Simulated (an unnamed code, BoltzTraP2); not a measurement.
# Band extrema and thermoelectric coefficients of LiLuS2 (invented, CuAu-ordered zincblende type), part 2 of 4

Aim: where do the bands of LiLuS2 (invented, CuAu-ordered zincblende type) have their extrema, how heavy are electrons and holes, and what Seebeck coefficient follows?

unnamed code; DFT PBEsol, scalar-relativistic, plane waves, PAW.

So far, gap on the ground-state mesh (eV): step 2 (a first look on a coarse mesh) 3.08; step 3 (relaxing cell and atoms, k-mesh 6×6×4) 3.16.

### Step 4. Relaxing the structure

Band edges move by tens of meV for each per cent of volume, so cell and ions are relaxed before anything is read from the bands.

input.yaml

```yaml
crystal:
  lattice:
    - [4.1101838077, 0.0, 0.0]
    - [0.0, 4.1101838077, 0.0]
    - [0.0, 0.0, 5.6642357627]
  atoms:
    - { symbol: Li, position: [0.0, 0.0, 0.0] }
    - { symbol: Lu, position: [0.5, 0.5, 0.5] }
    - { symbol: S, position: [0.0, 0.5, 0.2399465234] }
    - { symbol: S, position: [0.5, 0.0, 0.7600534766] }
kpoints:
  mp_grid: { grid: [6, 6, 4] }
hamiltonian:
  xc: pbesol
scf:
  occupations: { method: gaussian, width: 0.02 }
output:
  forces: true
  stress: true
  eigenvalues: true
  write_density: true
  write_potential: true
  elf: true
  volumetric_format: npy
relax:
  adjacent_minimum: "off"
  f_tol: 0.005
  max_steps: 80
  cell: { stress_tol: 0.05 }
```

Command:

```console
$ dft run input.yaml --threads 2 --pin off --max-ram 5120MiB --backend cpu --events-out ev --progress --plain --runs-dir out
```

Numbers of over 12 decimals in the logs are rounded to 6 here.

The log of the run:

```text
[...]
Crystal: 4 atoms, lattice volume = 95.689 Å³
Basis set: ecut = 420 eV, 1891 PW (Γ), exchange–correlation on 60×60×80 points (8 copies of the dense FFT grid, shifted against one another)
Bands: 24, of which v1, the nominal top of the filled ones, is band 20 counted from 1 (19 counted from 0)
Symmetry: 8 space group operations
[...]
k-points: 30 of 144 (time reversal used)
[...]
SCF iter   1: F=—  HF=-16590.746165 eV  |F-HF|=—  |Δ(HF+E_count)|=         —  Δρ=3.93e-3  dr2=2.75e-2  ethr=1.77e-3  ⟨swp⟩=6.7  Hψ=3834  notcnv=0
[...]
SCF iter   8: F=-16590.738026 eV  HF=-16590.738026 eV  |F-HF|=4.63e-9  |Δ(HF+E_count)|=   7.55e-8  Δρ=1.68e-6  dr2=4.00e-9  ethr=1.50e-10  ⟨swp⟩=10.9  Hψ=6073  notcnv=0
SCF 1 converged in 8 iterations: F = -16590.738026 eV  dr2 = 4.00e-9
[...]
relax step   1: F+E_penalty+E_count = -16590.73802644 eV  Δ(F+E_penalty+E_count) = +0.000e0 eV  max|allowed force component| = 3.141e-3 eV/Å  Δτ_max = 0.0000 Å  P = -0.181 GPa  Ω = 95.689 Å³  (8 SCF iters, dr2 threshold 1.00e-7 eV, accepted)
Crystal: 4 atoms, lattice volume = 95.271 Å³
Basis set: ecut = 420 eV, 1867 PW (Γ), exchange–correlation on 60×60×80 points (8 copies of the dense FFT grid, shifted against one another)
[...]
SCF iter   5: F=-16590.739371 eV  HF=-16590.739371 eV  |F-HF|=5.35e-8  |Δ(HF+E_count)|=   8.55e-7  Δρ=8.29e-6  dr2=9.32e-8  ethr=1.00e-9  ⟨swp⟩=11.5  Hψ=7628  notcnv=0
SCF 2 converged in 5 iterations: F = -16590.739371 eV  dr2 = 9.32e-8
relax step   2: F+E_penalty+E_count = -16590.73937098 eV  Δ(F+E_penalty+E_count) = -1.345e-3 eV  max|allowed force component| = 1.618e-2 eV/Å  Δτ_max = 0.0025 Å  P = -0.005 GPa  Ω = 95.271 Å³  energy of the carried Pulay correction = +5.564e-5 eV  (5 SCF iters, dr2 threshold 4.00e-7 eV, accepted)
Crystal: 4 atoms, lattice volume = 94.609 Å³
Basis set: ecut = 420 eV, 1851 PW (Γ), exchange–correlation on 60×60×80 points (8 copies of the dense FFT grid, shifted against one another)
[...]
SCF iter   7: F=-16590.741266 eV  HF=-16590.741266 eV  |F-HF|=3.57e-9  |Δ(HF+E_count)|=   4.81e-8  Δρ=2.62e-6  dr2=1.26e-8  ethr=2.29e-10  ⟨swp⟩=14.0  Hψ=7171  notcnv=0
SCF 3 converged in 7 iterations: F = -16590.741266 eV  dr2 = 1.26e-8
relax step   3: F+E_penalty+E_count = -16590.74126601 eV  Δ(F+E_penalty+E_count) = -1.895e-3 eV  max|allowed force component| = 4.892e-3 eV/Å  Δτ_max = 0.0106 Å  P = +0.106 GPa  Ω = 94.609 Å³  energy of the carried Pulay correction = +1.453e-4 eV  (7 SCF iters, dr2 threshold 9.15e-8 eV, accepted)
[...]
relax step   4: F+E_penalty+E_count = -16590.74153844 eV  Δ(F+E_penalty+E_count) = -2.724e-4 eV  max|allowed force component| = 1.636e-2 eV/Å  Δτ_max = 0.0001 Å  P = +0.039 GPa  Ω = 94.665 Å³  energy of the carried Pulay correction = +1.389e-4 eV  (6 SCF iters, dr2 threshold 5.15e-8 eV, accepted)
[...]
relax step   5: F+E_penalty+E_count = -16590.74158227 eV  Δ(F+E_penalty+E_count) = -4.383e-5 eV  max|allowed force component| = 3.984e-3 eV/Å  Δτ_max = 0.0034 Å  P = -0.005 GPa  Ω = 94.605 Å³  energy of the carried Pulay correction = +1.470e-4 eV  (6 SCF iters, dr2 threshold 1.67e-8 eV, accepted)
[...]
SCF iter   6: F=-16590.741490 eV  HF=-16590.741490 eV  |F-HF|=3.64e-12  |Δ(HF+E_count)|=  1.13e-10  Δρ=1.27e-7  dr2=3.67e-11  ethr=1.00e-12  ⟨swp⟩=8.2  Hψ=4902  notcnv=0
SCF 6 converged in 6 iterations: F = -16590.741490 eV  dr2 = 3.67e-11
relax step   6: F+E_penalty+E_count = -16590.74148988 eV  Δ(F+E_penalty+E_count) = +9.239e-5 eV  max|allowed force component| = 3.988e-3 eV/Å  Δτ_max = 0.0000 Å  P = -0.006 GPa  Ω = 94.605 Å³  stress off target by 1.02e-2 GPa  SCF on the basis re-selected at this cell (its energy is not comparable with the rows above)  (6 SCF iters)
[...]
SCF converged after 6 iterations
Free energy (F): -16590.741490 eV
[...]
Internal energy: -16590.741490 eV  (E = F + TS)
E sigma→0 (E₀):  -16590.741490 eV
Fermi energy:    6.147767 eV
[...]
--- Forces (eV/Å), atoms counted from 1 ---
  atom   1  Li    -0.00000000    -0.00000000     0.00000000
  atom   2  Lu    -0.00000000    -0.00000000     0.00000000
  atom   3  S      0.00000000     0.00000000     0.00398826
  atom   4  S      0.00000000    -0.00000000    -0.00398826
  max |Σ_I F_I| component: 2.72e-16 eV/Å
--- Stress (GPa, compression-positive) ---
       -0.003383       0.000000      -0.000000
        0.000000      -0.003383      -0.000000
       -0.000000      -0.000000      -0.010211
  P = ⅓ Tr σ = -0.0057 GPa (-0.057 kbar)
--- Band table (eV; the first three rows and the last of 30) ---
  k-point 0: bands = [... 16 lower, 3.5322, 3.9833, 4.2192, 4.2192, 8.1825, 8.3203, 9.0174, 9.6653]
  k-point 1: bands = [... 16 lower, 3.3804, 3.5818, 4.4038, 4.4038, 8.1972, 9.3233, 9.4182, 9.6906]
  k-point 2: bands = [... 16 lower, 3.2699, 3.2699, 4.5481, 4.5481, 8.5171, 9.7165, 9.9841, 10.1287]
  k-point 29: bands = [... 16 lower, 3.1827, 3.5464, 3.8496, 3.8496, 8.2903, 8.2903, 9.7088, 10.0707]
--- Relaxed structure (5 steps of the walk, 5 accepted, 1 SCFs on fresh bases) ---
[...]
cell:  # Å, volume = 94.6054 Å³
    - [4.157953, 0, 0]
    - [0, 4.157953, 0.0]
    - [0, 0.0, 5.472135]
  atoms:
    - { symbol: Li, position: [0, 0, 0.0] }
    - { symbol: Lu, position: [0.500000, 0.500000, 0.500000] }
    - { symbol: S, position: [0, 0.500000, 0.237036] }
    - { symbol: S, position: [0.500000, 0, 0.762964] }
```

Wall time 26 s (2 threads of Arm Neoverse V2, shared host); peak memory 0.38 GiB.

Step by step:

| step | energy less that of the first step (eV) | largest force component (eV/Å) | pressure (GPa) | volume (Å³) |
| --- | --- | --- | --- | --- |
| 1 | 0.0000 | 0.0031 | -0.18 | 95.69 |
| 2 | -0.0013 | 0.0162 | -0.01 | 95.27 |
| 3 | -0.0032 | 0.0049 | 0.11 | 94.61 |
| 4 | -0.0035 | 0.0164 | 0.04 | 94.67 |
| 5 | -0.0036 | 0.0040 | 0.00 | 94.61 |
| 6* | -0.0035 | 0.0040 | -0.01 | 94.61 |

Relaxation steps marked * repeat the geometry before them on a plane-wave basis chosen anew for their cell, so energy and pressure can jump there.

Forces are held to the 8 operations that the run works with; a distortion that breaks them can't arise in this run.

| conventional cell, symmetrised | before | after | change |
| --- | --- | --- | --- |
| a (Å) | 4.110 | 4.158 | +1.2 % |
| b (Å) | 4.110 | 4.158 | +1.2 % |
| c (Å) | 5.664 | 5.472 | -3.4 % |
| volume (Å³/atom) | 23.92 | 23.65 | -1.1 % |

The atoms that moved most (Å, as changes of fractional coordinates times the final cell):

| atom | dx | dy | dz | length |
| --- | --- | --- | --- | --- |
| S3 | 0.000 | 0.000 | -0.016 | 0.016 |
| S4 | 0.000 | 0.000 | 0.016 | 0.016 |

The relaxed structure:

```xyz
4
Lattice="4.1580 0.0000 0.0000 0.0000 4.1580 0.0000 0.0000 0.0000 5.4721" Properties=species:S:1:pos:R:3 pbc="T T T"
Li    0.0000    0.0000    0.0000
Lu    2.0790    2.0790    2.7361
S     0.0000    2.0790    1.2971
S     2.0790    0.0000    4.1750
```

This step gave:

| Item | Value |
| --- | --- |
| free energy | -16590.7415 eV |
| pressure | -0.005659 GPa |
| energy per atom | -4147.6854 eV |
| volume per atom | 23.65 Å³ |
| VBM k | 0, -0.5, -0.5 |
| gap on the ground-state mesh | 3.175 eV |
| direct gap on the ground-state mesh | 3.520 eV |

Electrostatic potential energy in the ac plane at fractional y = 0.000, with atoms of Li and S within 0.2 Å of it. With pseudopotentials it is smooth inside the atoms' cores, unlike the true potential.

Values in eV, 18 rows by 14 columns, each cell a mean:
```
-26 -18  -2   5   7   6   4   3   5   7   7   5  -8 -20
-11  -6   4   6   4  -2 -13 -16  -9   0   6   6   1  -8
  4   5   7   6  -2 -20 -30 -30 -29 -15   3   7   6   5
  8   8   8   6  -8 -27 -26 -21 -29 -24   0   7   8   8
 10  10   9   7  -8 -27 -26 -22 -29 -23   0   8  10  10
 10  10  10   8  -1 -17 -28 -29 -26 -13   4   9  10  10
 11  11  10   9   6  -1 -11 -14  -8   1   8  10  11  11
 11  11  11  10   9   7   5   4   6   8   9  10  11  11
 11  11  11  10  10   9   8   8   9   9  10  10  11  11
 11  11  11  10  10   9   9   9   9   9  10  10  11  11
 11  11  10  10  10   9   9   9   9   9  10  10  11  11
 11  11  10  10  10   9   9   9   9   9  10  10  10  11
 10  10  10  10  10   9   9   9   9   9  10  10  10  10
  9   9   9   9  10  10  10  10  10  10  10   9   9   9
  6   6   8   9   9  10  10  10  10  10   9   8   7   6
 -4   0   5   7   9  10  10  10  10  10   8   7   4  -1
-21 -15   0   6   9  10  10  10  10   9   8   5  -6 -17
-30 -22  -4   5   8   9   9   9   9   9   7   4 -12 -26
```
Columns run along a (4.2 Å; values clipped at the 3rd and 97th percentile), rows up along c (5.5 Å). Atoms in or near the plane, at fractional coordinates: Li at (0.00, 0.00), S at (0.50, 0.76).

ELF in the ac plane at fractional y = 0.000, with atoms of Li and S within 0.2 Å of it. It is the smooth field of the valence electrons, not physical close to the nuclei.

Values in units of 1e-1, 18 rows by 14 columns, each cell a mean:
```
9.3 6.7 0.7 2.6 7.6 8.4 8.5 8.6 8.5 8.3 6.1 1.6 2.3 8.0
4.0 1.7 1.3 5.8 8.7 8.9 8.7 8.6 8.8 8.9 8.1 4.4 0.6 2.4
0.2 0.6 4.6 8.0 8.9 8.6 6.5 5.3 7.5 8.8 8.8 7.6 2.5 0.4
0.5 1.9 6.4 8.3 8.7 7.5 2.1 0.6 4.3 8.0 8.7 8.0 4.7 1.2
0.6 2.1 6.3 7.9 8.4 7.1 1.9 0.6 3.9 7.7 8.4 7.7 4.7 1.5
0.5 1.6 5.3 7.2 8.1 7.9 6.1 5.2 6.9 8.1 7.9 6.9 3.8 1.1
0.4 1.0 3.9 6.2 7.7 8.2 8.2 8.2 8.2 8.1 7.3 5.8 2.6 0.7
0.2 0.5 2.1 4.4 6.6 7.5 8.0 8.1 7.9 7.3 5.8 3.8 1.3 0.4
0.2 0.3 0.9 2.3 4.7 6.1 7.0 7.2 6.8 5.8 3.8 1.9 0.6 0.2
0.2 0.2 0.4 0.8 1.9 3.2 4.4 4.6 4.0 2.9 1.4 0.6 0.3 0.2
0.3 0.3 0.3 0.4 0.7 1.2 1.9 2.1 1.7 1.1 0.6 0.4 0.3 0.3
0.4 0.4 0.3 0.3 0.4 0.4 0.5 0.6 0.5 0.4 0.3 0.3 0.3 0.4
0.5 0.5 0.4 0.4 0.3 0.3 0.2 0.2 0.2 0.3 0.3 0.4 0.4 0.5
0.5 0.5 0.4 0.4 0.3 0.2 0.2 0.2 0.2 0.2 0.3 0.4 0.4 0.5
0.2 0.2 0.3 0.3 0.3 0.3 0.3 0.3 0.3 0.3 0.3 0.3 0.2 0.2
1.5 0.5 0.1 0.2 0.4 0.6 0.9 1.0 0.8 0.5 0.3 0.2 0.2 0.8
8.6 6.2 0.5 0.2 1.4 2.7 3.8 4.1 3.5 2.4 0.8 0.2 2.1 7.3
9.8 9.0 1.3 0.6 4.1 6.1 6.9 7.1 6.7 5.8 2.5 0.3 4.1 9.3
```
Columns run along a (4.2 Å), rows up along c (5.5 Å). Atoms in or near the plane, at fractional coordinates: Li at (0.00, 0.00), S at (0.50, 0.76).

Valence density in the ac plane at fractional y = 0.000, with atoms of Li and S within 0.2 Å of it. It is the smooth field of the valence electrons, not physical close to the nuclei.

Ten steps, logarithmic in the rise over the least value, from '_' (0.0 e/Å³) to '@' (7.8 e/Å³), each cell a mean:
```
@@##::..::----==----::..==##
++--..::--==++++++==--::::==
....::--==++++++++++==::....
__..::--++++==--++++==--..__
____::--++++==--++++==--..__
____..::==++++++++++--::..__
____..::--==++++++==--::____
______..::----==----::..____
________..::::::::::..______
__________..........________
____________________________
____________________________
____________________________
____________________________
____________________________
::..______________________::
%%**..______......______--##
@@%%::......::::::......++@@
```
Columns run along a (4.2 Å), rows up along c (5.5 Å). Atoms in or near the plane, at fractional coordinates: Li at (0.00, 0.00), S at (0.50, 0.76).

### Step 5. Tighter thresholds

The runs that follow take small differences, which need a base closer to rest than an ordinary relaxation gives.

input.yaml

```yaml
crystal:
  lattice:
    - [4.1579534622, 0.0, 0.0]
    - [0.0, 4.1579534622, 0.0]
    - [0.0, 0.0, 5.4721354679]
  atoms:
    - { symbol: Li, position: [0.0, 0.0, 0.0] }
    - { symbol: Lu, position: [0.5, 0.5, 0.5] }
    - { symbol: S, position: [0.0, 0.5, 0.2370356664] }
    - { symbol: S, position: [0.5, 0.0, 0.7629643336] }
kpoints:
  mp_grid: { grid: [6, 6, 4] }
hamiltonian:
  xc: pbesol
scf:
  occupations: { method: fixed }
output:
  forces: true
  stress: true
  eigenvalues: true
relax:
  adjacent_minimum: "off"
  f_tol: 0.001
  max_steps: 60
  cell: { stress_tol: 0.01 }
```

The log of the run:

```text
[...]
Crystal: 4 atoms, lattice volume = 94.605 Å³
Basis set: ecut = 420 eV, 1827 PW (Γ), exchange–correlation on 60×60×80 points (8 copies of the dense FFT grid, shifted against one another)
Bands: 24, of which v1, the nominal top of the filled ones, is band 20 counted from 1 (19 counted from 0)
Symmetry: 8 space group operations
[...]
k-points: 30 of 144 (time reversal used)
[...]
--- Relaxed structure (3 steps of the walk, 3 accepted, 1 SCFs on fresh bases) ---
[...]
cell:  # Å, volume = 94.6122 Å³
    - [4.158234, 0, 0.0]
    - [0, 4.158234, 0.0]
    - [0.0, 0.0, 5.471791]
  atoms:
    - { symbol: Li, position: [0, 0.0, 0] }
    - { symbol: Lu, position: [0.5, 0.5, 0.5] }
    - { symbol: S, position: [0, 0.5, 0.237131] }
    - { symbol: S, position: [0.5, 0, 0.762869] }
[key lines of the parts left out:]
SCF converged after 7 iterations
Free energy (F): -16590.741491 eV
Fermi energy:    4.560017 eV
P = ⅓ Tr σ = 0.0010 GPa (0.010 kbar)
```

Run time: 15 s. Hardware: 2 threads; peak memory 0.38 GiB.

Little changed from the start: no atom moved by 0.005 Å and no cell edge by 0.1 %.

Numbers from this step:

```
pressure                     : 9.54e-4 GPa
gap on the ground-state mesh : 3.174 eV
```

### Step 6. Band mesh and path

Transport needs the bands over the whole zone. They are solved at fixed density on 14×14×10 points, with empty bands.

input.yaml

```yaml
crystal:
  lattice:
    - [4.1582338794, 0.0, 0.0]
    - [0.0, 4.1582338794, 0.0]
    - [0.0, 0.0, 5.4717907315]
  atoms:
    - { symbol: Li, position: [0.0, 0.0, 0.0] }
    - { symbol: Lu, position: [0.5, 0.5, 0.5] }
    - { symbol: S, position: [0.0, 0.5, 0.2371314597] }
    - { symbol: S, position: [0.5, 0.0, 0.7628685403] }
kpoints:
  mp_grid: { grid: [6, 6, 4] }
  band_path:
    path:
      - [[0.0, 0.0, 0.0], [0.0, 0.5, 0.0], [0.5, 0.5, 0.0], [0.0, 0.0, 0.0], [0.0, 0.0, 0.5], [0.0, 0.5, 0.5], [0.5, 0.5, 0.5], [0.0, 0.0, 0.5]]
      - [[0.0, 0.5, 0.0], [0.0, 0.5, 0.5]]
      - [[0.5, 0.5, 0.0], [0.5, 0.5, 0.5]]
    npoints: 8
hamiltonian:
  xc: pbesol
scf:
  occupations: { method: gaussian, width: 0.01 }
  n_extra_bands: 10
output:
  eigenvalues: true
  boltztrap: { nscf_kmesh: [14, 14, 10] }
checkpoint:
  read: start.run
  write: ck
  compress: false
  write_wavefunctions: false
  write_every: 100000
```

The log of the run:

```text
Warning: checkpoint.read: basis.xc_grid differs: saved 2, current 1 (points along each axis for each point of the dense box; where the key is left out runs that use forces, runs that use the stress, dielectric runs by a finite field, finite-displacement phonons, runs of phonons.displacement_patterns under a GGA or a meta-GGA, phonons by method: dfpt, dielectric runs by the response, runs on support functions, runs on [...]
[...]
Crystal: 4 atoms, lattice volume = 94.612 Å³
Basis set: ecut = 420 eV, 1827 PW (Γ)
Bands: 30, of which v1, the nominal top of the filled ones, is band 20 counted from 1 (19 counted from 0)
Symmetry: 8 space group operations
[...]
k-points: 30 of 144 (time reversal used)
[...]
SCF iter   2: F=-16590.741570 eV  HF=-16590.741570 eV  |F-HF|=7.28e-11  |Δ(HF+E_count)|=   2.04e-7  Δρ=5.87e-7  dr2=2.24e-10  ethr=1.64e-12  ⟨swp⟩=8.5  Hψ=5159  notcnv=0
SCF 1 converged in 2 iterations: F = -16590.741570 eV  dr2 = 2.24e-10
[...]
NSCF: frozen V_eff on 75 k-points
[...]
SCF converged after 2 iterations
Free energy (F): -16590.741570 eV
[...]
Internal energy: -16590.741570 eV  (E = F + TS)
E sigma→0 (E₀):  -16590.741570 eV
Fermi energy:    6.146916 eV
[...]
--- Band table (eV; the first three rows and the last of 30) ---
  k-point 0: bands = [... 16 lower, 3.5309, 3.9819, 4.2184, 4.2184, 8.1838, 8.3195, 9.0181, 9.6638, ... 6 higher]
  k-point 1: bands = [... 16 lower, 3.3793, 3.5807, 4.4027, 4.4027, 8.1972, 9.3240, 9.4188, 9.6891, ... 6 higher]
  k-point 2: bands = [... 16 lower, 3.2689, 3.2689, 4.5468, 4.5468, 8.5169, 9.7150, 9.9858, 10.1288, ... 6 higher]
  k-point 29: bands = [... 16 lower, 3.1822, 3.5464, 3.8492, 3.8492, 8.2900, 8.2900, 9.7066, 10.0688, ... 6 higher]
```

The job ended after 26 s (2 threads; peak memory 0.53 GiB).

Numbers from this step:

| Item | Value |
| --- | --- |
| free energy | -16590.7416 eV |

The electronic bands at the labelled points (eV, zero at the Fermi level of the run; v1 is the highest filled band, c1 the lowest empty one):

| point | v4 | v3 | v2 | v1 | c1 | c2 | c3 | c4 |
| --- | --- | --- | --- | --- | --- | --- | --- | --- |
| Γ | -2.62 | -2.17 | -1.93 | -1.93 | 2.04 | 2.17 | 2.87 | 3.52 |
| halfway | -2.69 | -2.54 | -2.09 | -1.96 | 2.36 | 2.94 | 3.42 | 3.57 |
| X | -2.90 | -2.46 | -2.10 | -2.00 | 3.06 | 3.28 | 3.50 | 3.65 |
| halfway | -2.63 | -2.34 | -2.17 | -1.90 | 1.84 | 2.32 | 3.52 | 3.56 |
| M | -2.15 | -2.15 | -2.10 | -2.00 | 1.59 | 1.59 | 3.16 | 3.33 |
| halfway | -2.96 | -2.50 | -2.19 | -1.92 | 2.17 | 2.34 | 3.58 | 4.22 |
| Γ | -2.62 | -2.17 | -1.93 | -1.93 | 2.04 | 2.17 | 2.87 | 3.52 |
| halfway | -2.77 | -2.57 | -1.74 | -1.74 | 2.05 | 3.18 | 3.27 | 3.54 |
| Z | -2.88 | -2.88 | -1.60 | -1.60 | 2.37 | 3.57 | 3.84 | 3.98 |
| halfway | -2.73 | -2.35 | -1.87 | -1.75 | 2.76 | 3.30 | 3.63 | 4.16 |
| R | -2.53 | -2.31 | -1.93 | -1.59 | 3.05 | 3.32 | 3.53 | 4.08 |
| halfway | -2.82 | -2.46 | -2.26 | -1.84 | 2.41 | 2.89 | 3.58 | 3.91 |
| A | -2.96 | -2.60 | -2.30 | -2.30 | 2.14 | 2.14 | 3.56 | 3.92 |
| halfway | -2.85 | -2.64 | -2.01 | -1.85 | 2.83 | 3.01 | 3.16 | 4.69 |
| Z | -2.88 | -2.88 | -1.60 | -1.60 | 2.37 | 3.57 | 3.84 | 3.98 |
| jump to X | -2.90 | -2.46 | -2.10 | -2.00 | 3.06 | 3.28 | 3.50 | 3.65 |
| halfway | -2.54 | -2.50 | -1.97 | -1.82 | 3.15 | 3.32 | 3.53 | 3.74 |
| R | -2.53 | -2.31 | -1.93 | -1.59 | 3.05 | 3.32 | 3.53 | 4.08 |
| jump to M | -2.15 | -2.15 | -2.10 | -2.00 | 1.59 | 1.59 | 3.16 | 3.33 |
| halfway | -2.41 | -2.27 | -2.23 | -2.23 | 1.86 | 1.86 | 3.41 | 3.54 |
| A | -2.96 | -2.60 | -2.30 | -2.30 | 2.14 | 2.14 | 3.56 | 3.92 |

On this path the gap is indirect, 3.15 eV, with the valence top at R and the conduction bottom between X and M. The least direct gap is 3.50 eV.

### Step 7. Search between mesh points

An extremum need not lie on a mesh point. Small steps around each candidate give slope and curvature, and a Newton step moves towards the true extremum.

input.yaml, the sections that differ from step 6:

```yaml
kpoints:
  mp_grid: { grid: [6, 6, 4] }
output:
  eigenvalues: true
  eigenstates:
    kpoints:
      - [0.428571429, -0.5, 0.0]
      - [0.464285714, -0.5, 0.0]
      - [0.428571429, -0.464285714, 0.0]
      - [0.428571429, -0.5, 0.046996178]
      - [0.453825242, -0.474746186, 0.0]
      - [0.453825242, -0.525253814, 0.0]
      - [0.453825242, -0.5, 0.033231316]
      - [0.453825242, -0.5, -0.033231316]
      [... 30 more points cut here ...]
# crystal, hamiltonian, scf, checkpoint: as in step 6
```

The log of the run:

```text
[...]
Crystal: 4 atoms, lattice volume = 94.612 Å³
Basis set: ecut = 420 eV, 1827 PW (Γ)
Bands: 30, of which v1, the nominal top of the filled ones, is band 20 counted from 1 (19 counted from 0)
Symmetry: 8 space group operations
[...]
k-points: 30 of 144 (time reversal used)
[...]
SCF iter   2: F=-16590.741570 eV  HF=-16590.741570 eV  |F-HF|=7.28e-11  |Δ(HF+E_count)|=   2.04e-7  Δρ=5.87e-7  dr2=2.24e-10  ethr=1.64e-12  ⟨swp⟩=8.5  Hψ=5159  notcnv=0
SCF 1 converged in 2 iterations: F = -16590.741570 eV  dr2 = 2.24e-10
[...]
SCF converged after 2 iterations
Free energy (F): -16590.741570 eV
[...]
Internal energy: -16590.741570 eV  (E = F + TS)
E sigma→0 (E₀):  -16590.741570 eV
Fermi energy:    6.146916 eV
[...]
--- Band table (eV; the first three rows and the last of 30) ---
  k-point 0: bands = [... 16 lower, 3.5309, 3.9819, 4.2184, 4.2184, 8.1838, 8.3195, 9.0181, 9.6638, ... 6 higher]
  k-point 1: bands = [... 16 lower, 3.3793, 3.5807, 4.4027, 4.4027, 8.1972, 9.3240, 9.4188, 9.6891, ... 6 higher]
  k-point 2: bands = [... 16 lower, 3.2689, 3.2689, 4.5468, 4.5468, 8.5169, 9.7150, 9.9858, 10.1288, ... 6 higher]
  k-point 29: bands = [... 16 lower, 3.1822, 3.5464, 3.8492, 3.8492, 8.2900, 8.2900, 9.7066, 10.0688, ... 6 higher]
```

Elapsed: 6.9 s, on 2 threads; peak memory 0.35 GiB.

(Part 2 of 4 ends here.)

[Launcher and loader lines and one remark on files are left out of these logs.]

[Logs are printed without paths, hosts, clocks, repeated set-up lines and the standing remarks that a program may print on its own settings, such as how far it seeks lower states.]

[Hosts, paths, dates, database ids (printed as entryN), source tags and the programs' standing remarks are cut or masked in the printed files.]
